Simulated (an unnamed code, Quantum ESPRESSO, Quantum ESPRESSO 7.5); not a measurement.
## Complex bands of BaTiO3, cubic perovskite type, lattice constant set to 3.969 Å

How good a tunnel barrier is BaTiO3, cubic perovskite type, lattice constant set to 3.969 Å?

Calculated with Quantum ESPRESSO 7.5; plane-wave DFT, LDA, PseudoDojo norm-conserving pseudopotentials (cross-check by the unnamed code with PAW datasets).

## Step 1: The structure

Symmetry: Pm-3m, No. 221, cubic system. Conventional cell: a = 3.969 Å, b = 3.969 Å, c = 3.969 Å, α = 90.00°, β = 90.00°, γ = 90.00°. Nearest to Ba lie 12 O at 2.81 Å. Nearest to O lie 2 Ti at 1.98 Å and 4 Ba at 2.81 Å. Nearest to Ti lie 6 O at 1.98 Å. Farther neighbours and most contacts between anions are not listed.

## Step 2: Self-consistent run

pwcond needs a cell whose third axis lies along the current and stands perpendicular to the other two.

The input, scf.in:

```
&control
  prefix = 'scf'
  outdir = './out'
  pseudo_dir = './pseudo'
  calculation = 'scf'
  tprnfor = .true.
/
&system
  ibrav = 0
  nat = 5
  ntyp = 3
  ecutwfc = 76
  ecutrho = 304
  occupations = 'fixed'
  nbnd = 24
/
&electrons
  conv_thr = 1e-09
  mixing_beta = 0.6
  electron_maxstep = 120
/
ATOMIC_SPECIES
  Ba  137.3270  Ba.dojo-sr-lda-0.4.1-standard.upf
  O   15.9990  O.dojo-sr-lda-0.4.1-standard.upf
  Ti  47.8670  Ti.dojo-sr-lda-0.4.1-standard.upf
CELL_PARAMETERS angstrom
  3.96900000000000 0.00000000000000 0.00000000000000
  0.00000000000000 3.96900000000000 0.00000000000000
  0.00000000000000 0.00000000000000 3.96900000000000
ATOMIC_POSITIONS crystal
  Ba  0.000000000000 0.000000000000 0.000000000000
  O   0.500000000000 0.500000000000 0.000000000000
  Ti  0.500000000000 0.500000000000 0.500000000000
  O   0.500000000000 0.000000000000 0.500000000000
  O   0.000000000000 0.500000000000 0.500000000000
K_POINTS automatic
  6 6 6 0 0 0
```

Started as:

```sh
> OMP_NUM_THREADS=1 mpirun -n 2 pw.x -nk 2 -in scf.in > scf.out
```

The log of the run:

```text
Program PWSCF v.7.5 starts
[citation notice left out]

     Parallel version (MPI & OpenMP), running on       2 processor cores
     Number of MPI processes:                 2
     Threads/MPI process:                     1

     MPI processes distributed on     1 nodes
[...]
Current dimensions of program PWSCF are:
     Max number of different atomic species (ntypx) = 10
     Max number of k-points (npk) =  40000
     Max angular momentum in pseudopotentials (lmaxx) =  4
     Message from routine setup:
     using ibrav=0 with symmetry is DISCOURAGED, use correct ibrav instead

     K-points division:     npool     =       2
     Subspace diagonalization in iterative solution of the eigenvalue problem:
     a serial algorithm will be used

     G-vector sticks info
     --------------------
     sticks:   dense  smooth     PW     G-vecs:    dense   smooth      PW
     Sum        1361    1361    401                37705    37705    6031

     Using Slab Decomposition

     bravais-lattice index     =            0
     lattice parameter (alat)  =       7.5003  a.u.
     unit-cell volume          =     421.9295 (a.u.)^3
     number of atoms/cell      =            5
     number of atomic types    =            3
     number of electrons       =        40.00
     number of Kohn-Sham states=           24
     kinetic-energy cutoff     =      76.0000  Ry
     charge density cutoff     =     304.0000  Ry
     scf convergence threshold =      1.0E-09
     mixing beta               =       0.6000
     number of iterations used =            8  plain     mixing
     Exchange-correlation= SLA  PW   NOGX NOGC
                           (   1   4   0   0   0   0   0)

     celldm(1)=   7.500323  celldm(2)=   0.000000  celldm(3)=   0.000000
     celldm(4)=   0.000000  celldm(5)=   0.000000  celldm(6)=   0.000000

     crystal axes: (cart. coord. in units of alat)
               a(1) = (   1.000000   0.000000   0.000000 )
               a(2) = (   0.000000   1.000000   0.000000 )
               a(3) = (   0.000000   0.000000   1.000000 )

     reciprocal axes: (cart. coord. in units 2 pi/alat)
               b(1) = (  1.000000  0.000000  0.000000 )
               b(2) = (  0.000000  1.000000  0.000000 )
               b(3) = (  0.000000  0.000000  1.000000 )

     PseudoPot. # 1 for Ba read from file:
     ./pseudo/Ba.dojo-sr-lda-0.4.1-standard.upf
     Pseudo is Norm-conserving + core correction, Zval = 10.0
     Generated using ONCVPSP code by D. R. Hamann
     Using radial grid of 1912 points,  6 beta functions with:
                l(1) =   0
                l(2) =   0
                l(3) =   1
                l(4) =   1
                l(5) =   2
                l(6) =   2

     PseudoPot. # 2 for O  read from file:
     ./pseudo/O.dojo-sr-lda-0.4.1-standard.upf
     Pseudo is Norm-conserving + core correction, Zval =  6.0
     Generated using ONCVPSP code by D. R. Hamann
     Using radial grid of  926 points,  5 beta functions with:
                l(1) =   0
                l(2) =   0
                l(3) =   1
                l(4) =   1
                l(5) =   2

     PseudoPot. # 3 for Ti read from file:
     ./pseudo/Ti.dojo-sr-lda-0.4.1-standard.upf
     Pseudo is Norm-conserving + core correction, Zval = 12.0
     Generated using ONCVPSP code by D. R. Hamann
     Using radial grid of 1568 points,  6 beta functions with:
                l(1) =   0
                l(2) =   0
                l(3) =   1
                l(4) =   1
                l(5) =   2
                l(6) =   2

     atomic species   valence    mass     pseudopotential
     Ba               10.00   137.32700     Ba( 1.00)
     O                 6.00    15.99900     O ( 1.00)
     Ti               12.00    47.86700     Ti( 1.00)

     48 Sym. Ops., with inversion, found

   Cartesian axes

     site n.     atom                  positions (alat units)
         1        Ba     tau(   1) = (   0.0000000   0.0000000   0.0000000  )
         2        O      tau(   2) = (   0.5000000   0.5000000   0.0000000  )
         3        Ti     tau(   3) = (   0.5000000   0.5000000   0.5000000  )
         4        O      tau(   4) = (   0.5000000   0.0000000   0.5000000  )
         5        O      tau(   5) = (   0.0000000   0.5000000   0.5000000  )

     number of k points=    20
                       cart. coord. in units 2pi/alat
        k(    1) = (   0.0000000   0.0000000   0.0000000), wk =   0.0092593
        k(    2) = (   0.0000000   0.0000000   0.1666667), wk =   0.0555556
        k(    3) = (   0.0000000   0.0000000   0.3333333), wk =   0.0555556
        k(    4) = (   0.0000000   0.0000000  -0.5000000), wk =   0.0277778
        k(    5) = (   0.0000000   0.1666667   0.1666667), wk =   0.1111111
        k(    6) = (   0.0000000   0.1666667   0.3333333), wk =   0.2222222
        k(    7) = (   0.0000000   0.1666667  -0.5000000), wk =   0.1111111
        k(    8) = (   0.0000000   0.3333333   0.3333333), wk =   0.1111111
        k(    9) = (   0.0000000   0.3333333  -0.5000000), wk =   0.1111111
        k(   10) = (   0.0000000  -0.5000000  -0.5000000), wk =   0.0277778
[...]
k(   20) = (  -0.5000000  -0.5000000  -0.5000000), wk =   0.0092593

     Dense  grid:    37705 G-vectors     FFT dimensions: (  45,  45,  45)

     Estimated max dynamical RAM per process >      59.90 MB

     Estimated total dynamical RAM >     110.60 MB

     Check: negative core charge=   -0.000002

     Initial potential from superposition of free atoms

     starting charge      39.9845, renormalised to      40.0000
     Starting wfcs are   27 randomized atomic wfcs

     total cpu time spent up to now is        0.7 secs

     per-process dynamical memory:    47.0 Mb

     Self-consistent Calculation

     iteration #  1     ecut=    76.00 Ry     beta= 0.60
     Davidson diagonalization with overlap
     ethr =  1.00E-02,  avg # of iterations =  2.0

     total cpu time spent up to now is        1.3 secs

     total energy              =    -273.88708243 Ry
     estimated scf accuracy    <       1.82562778 Ry

     iteration #  2     ecut=    76.00 Ry     beta= 0.60
[...]
total energy              =    -272.12954874 Ry
     estimated scf accuracy    <      15.94324470 Ry

     iteration #  3     ecut=    76.00 Ry     beta= 0.60
[...]
total energy              =    -274.83286685 Ry
     estimated scf accuracy    <       0.46620852 Ry

     iteration #  4     ecut=    76.00 Ry     beta= 0.60
[...]
total energy              =    -274.74513034 Ry
     estimated scf accuracy    <       0.26437830 Ry

     iteration #  5     ecut=    76.00 Ry     beta= 0.60
[...]
total energy              =    -274.79379580 Ry
     estimated scf accuracy    <       0.00101490 Ry

     iteration #  6     ecut=    76.00 Ry     beta= 0.60
[...]
total energy              =    -274.79574076 Ry
     estimated scf accuracy    <       0.00034658 Ry

     iteration #  7     ecut=    76.00 Ry     beta= 0.60
[...]
total energy              =    -274.79573430 Ry
     estimated scf accuracy    <       0.00038453 Ry

     iteration #  8     ecut=    76.00 Ry     beta= 0.60
[...]
total energy              =    -274.79581105 Ry
     estimated scf accuracy    <       0.00001486 Ry

     iteration #  9     ecut=    76.00 Ry     beta= 0.60
[...]
total energy              =    -274.79581598 Ry
     estimated scf accuracy    <       0.00000133 Ry

     iteration # 10     ecut=    76.00 Ry     beta= 0.60
[...]
total energy              =    -274.79581629 Ry
     estimated scf accuracy    <       0.00000030 Ry

     iteration # 11     ecut=    76.00 Ry     beta= 0.60
[...]
total energy              =    -274.79581632 Ry
     estimated scf accuracy    <       0.00000002 Ry

     iteration # 12     ecut=    76.00 Ry     beta= 0.60
[...]
total energy              =    -274.79581632 Ry
     estimated scf accuracy    <       0.00000005 Ry

     iteration # 13     ecut=    76.00 Ry     beta= 0.60
[...]
total energy              =    -274.79581632 Ry
     estimated scf accuracy    <          7.1E-09 Ry

     iteration # 14     ecut=    76.00 Ry     beta= 0.60
[...]
End of self-consistent calculation

          k = 0.0000 0.0000 0.0000 (  4729 PWs)   bands (ev):

   -45.4579 -22.0272 -22.0272 -22.0272 -14.2559  -6.1986  -5.4934  -5.4934
     0.5995   0.5995   0.5995   8.1028   8.1028   8.1028   9.2283   9.2283
     9.2283  10.2780  10.2780  10.2780  12.1520  12.1520  12.1520  14.5860

          k = 0.0000 0.0000 0.1667 (  4733 PWs)   bands (ev):

   -45.4576 -22.0424 -22.0265 -22.0265 -14.2221  -6.2320  -5.4832  -5.4586
     0.6456   0.6456   0.7310   7.6372   8.0102   8.0102   8.9321   8.9321
     8.9804   9.6335  10.0830  10.0830  12.1918  12.7123  12.7123  14.5912

          k = 0.0000 0.0000 0.3333 (  4725 PWs)   bands (ev):

   -45.4570 -22.0726 -22.0253 -22.0253 -14.1531  -6.3947  -5.4628  -5.2658
     0.7417   0.7417   0.9885   6.7361   7.7232   7.7232   8.5554   8.5970
     8.5970   8.7444   9.7970   9.7970  12.2744  13.6168  13.6168  14.5965

          k = 0.0000 0.0000-0.5000 (  4748 PWs)   bands (ev):

   -45.4567 -22.0877 -22.0247 -22.0247 -14.1177  -6.4980  -5.4525  -5.1334
     0.7921   0.7921   1.1153   6.3017   7.5446   7.5446   8.3685   8.3930
     8.5072   8.5072   9.6769   9.6769  12.3173  14.0252  14.0252  14.5985

          k = 0.0000 0.1667 0.1667 (  4723 PWs)   bands (ev):

   -45.4573 -22.0421 -22.0412 -22.0259 -14.1914  -6.2129  -5.4775  -5.4486
     0.6016   0.6944   0.8632   7.3711   7.7578   7.9591   8.3410   8.6540
     9.2531   9.2623   9.8389   9.9481  12.6721  12.7994  12.9903  14.9304

          k = 0.0000 0.1667 0.3333 (  4724 PWs)   bands (ev):

   -45.4567 -22.0717 -22.0402 -22.0247 -14.1287  -6.2852  -5.4443  -5.3175
     0.6614   0.7966   0.9667   6.6478   7.4480   7.6972   7.7278   8.3303
     8.7980   9.2531   9.4888   9.7339  12.7841  13.6281  13.6816  15.0337

[...]
highest occupied, lowest unoccupied level (ev):    10.3851   12.1520

!    total energy              =    -274.79581632 Ry
     estimated scf accuracy    <          1.8E-10 Ry

     The total energy is the sum of the following terms:
     one-electron contribution =     -68.62646189 Ry
     hartree contribution      =      58.44275607 Ry
     xc contribution           =     -55.53198077 Ry
     ewald contribution        =    -209.08012973 Ry

     convergence has been achieved in  14 iterations

     Forces acting on atoms (cartesian axes, Ry/au):

     atom    1 type  1   force =     0.00000000    0.00000000    0.00000000
     atom    2 type  2   force =     0.00000000    0.00000000    0.00000000
     atom    3 type  3   force =     0.00000000    0.00000000    0.00000000
     atom    4 type  2   force =     0.00000000    0.00000000    0.00000000
     atom    5 type  2   force =     0.00000000    0.00000000    0.00000000

     Total force =     0.000000     Total SCF correction =     0.000000

[...]
=------------------------------------------------------------------------------=
   JOB DONE.
=------------------------------------------------------------------------------=
```

The job ended after 11 s (2 MPI ranks of AMD EPYC 9R45, shared host; peak memory 0.2 GiB).

Read from the output:

```
free energy                          : -3738.7875 eV
valence top, on the run's zero       : 10.39 eV
conduction bottom, on the run's zero : 12.15 eV
gap by band count                    : 1.767 eV
```

The program's own clock; routines nest. Time by routine:

| routine | wall time (s) | calls |
| --- | --- | --- |
| PWSCF | 10.44 | 1 |
| electrons | 9.66 | 1 |
| c_bands | 8.38 | 14 |
| cegterg | 7.36 | 140 |
| h_psi | 6.22 | 666 |
| fftw | 5.47 | 20532 |
| vloc_psi | 5.04 | 666 |
| sum_band | 1.19 | 14 |
| calbec | 0.65 | 706 |
| init_run | 0.63 | 1 |
| h_psi:calbec | 0.6 | 666 |
| add_vuspsi | 0.55 | 666 |
| wfcinit | 0.36 | 1 |
| init_us_2 | 0.32 | 300 |

The run needed 14 iterations to bring the estimated error under 1e-09 Ry.

(Continued in part 2 of 4.)

[Logs are printed without paths, hosts, clocks, repeated set-up lines and the standing remarks that a program may print on its own settings, such as how far it seeks lower states.]

[Hosts, paths, dates, database ids (printed as entryN), source tags and the programs' standing remarks are cut or masked in the printed files.]

[Maps of the electrostatic potential energy from the unnamed code leave out the sawtooth potential of an applied field or a dipole correction, so their vacuum need not be flat; planar profiles and work functions include it.]
